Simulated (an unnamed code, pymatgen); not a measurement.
# From a powder pattern to the unit cell

A single-phase powder gives the lines below with neutrons of λ = 1.225 Å. Its formula is ZrPbCl6.

Simulated with pymatgen: kinematic powder neutron diffraction, constant wavelength, bound coherent scattering lengths of natural elements, Lorentz factor 1/(sin² θ cos θ), nuclear scattering alone; isotropic B of 0.92 Å² (Pb), 0.93 Å² (Zr) and 1.19 Å² (Cl). Listed are lines of intensity 0.5 or more between 0° and 60°.

```csv
2θ (°),d (Å),I
11.312,6.2145,3.2
13.070,5.3819,100.0
21.757,3.2454,2.2
22.737,3.1072,49.8
26.313,2.6910,93.8
28.723,2.4694,11.6
29.486,2.4069,67.0
32.374,2.1972,0.6
34.397,2.0715,15.1
37.555,1.9028,83.6
39.345,1.8194,1.1
39.927,1.7940,43.7
43.819,1.6415,0.6
44.352,1.6227,28.2
46.437,1.5536,33.1
47.954,1.5072,13.1
48.452,1.4927,30.1
51.836,1.4013,18.8
54.159,1.3455,16.9
55.521,1.3150,14.0
55.970,1.3053,31.1
57.742,1.2685,1.6
59.050,1.2429,4.4
59.481,1.2347,10.9
```

Q: What are the crystal system, the lattice parameters and the possible space groups?

Take 1/d² = (2 sin θ/λ)² for each line. The values are whole multiples N of one number, 0.008631 Å⁻², so the metric is cubic with N = h² + k² + l².

| 2θ (°) | 1/d² (Å⁻²) | N | hkl | a = d√N (Å) |
| --- | --- | --- | --- | --- |
| 11.312 | 0.02589 | 3 | 111 | 10.7643 |
| 13.070 | 0.03453 | 4 | 200 | 10.7635 |
| 21.757 | 0.09494 | 11 | 311 | 10.7639 |
| 22.737 | 0.10357 | 12 | 222 | 10.7639 |
| 26.313 | 0.13809 | 16 | 400 | 10.7639 |
| 28.723 | 0.16399 | 19 | 331 | 10.7637 |
| 29.486 | 0.17263 | 20 | 420 | 10.7637 |
| 32.374 | 0.20715 | 24 | 422 | 10.7637 |
| 34.397 | 0.23305 | 27 | 511, 333 | 10.7637 |
| 37.555 | 0.27619 | 32 | 440 | 10.7639 |
| 39.345 | 0.30208 | 35 | 531 | 10.7639 |
| 39.927 | 0.31072 | 36 | 442, 600 | 10.7638 |
| 43.819 | 0.37114 | 43 | 533 | 10.7638 |
| 44.352 | 0.37976 | 44 | 622 | 10.7639 |
| 46.437 | 0.41429 | 48 | 444 | 10.7638 |
| 47.954 | 0.44018 | 51 | 551, 711 | 10.7639 |
| 48.452 | 0.44882 | 52 | 640 | 10.7638 |
| 51.836 | 0.50924 | 59 | 731, 553 | 10.7638 |
| 54.159 | 0.55239 | 64 | 800 | 10.7639 |
| 55.521 | 0.57829 | 67 | 733 | 10.7638 |
| 55.970 | 0.58692 | 68 | 644, 820 | 10.7638 |
| 57.742 | 0.62143 | 72 | 822, 660 | 10.7639 |
| 59.050 | 0.64734 | 75 | 555, 751 | 10.7637 |
| 59.481 | 0.65596 | 76 | 662 | 10.7639 |

Cell: a = 10.7638 Å; volume 1247.1 Å³.

All indices obey h, k, l all odd or all even, so the lattice is face-centred (F). The space group sets no further condition on zones or rows. Absences alone leave F23, Fm-3, F432, F-43m and Fm-3m; intensities must choose among them.

In the model, 4 formula units of ZrPbCl6 fill the cell, 39.0 Å³ a site, density 2.72 g/cm³.

The pattern was computed from this structure, ZrPbCl₆, Fm-3m (no. 225):

| site | atom | x | y | z |
| --- | --- | --- | --- | --- |
| 4b | Pb | 1/2 | 0 | 0 |
| 4a | Zr | 0 | 0 | 0 |
| 24e | Cl | 0 | 0 | 0.7697 |

A made-up structure: cell and coordinates come from a PBE relaxation of a made-up starting structure.

Measured cost of the runs behind these results (ZrPbCl6), all on 4 threads of Arm Neoverse V1, shared host:

| program | run | level | atoms | k-mesh | cutoff | wall time |
| --- | --- | --- | --- | --- | --- | --- |
| pymatgen | neutron powder pattern | – | – | – | – | 1.6 s |
| unnamed code | cell relaxation | PBE | 8 | 5×5×5 | 420 eV | 12 s |

[Logs are printed without paths, hosts, clocks, repeated set-up lines and the standing remarks that a program may print on its own settings, such as how far it seeks lower states.]

[A formula made up here can match a known compound.]
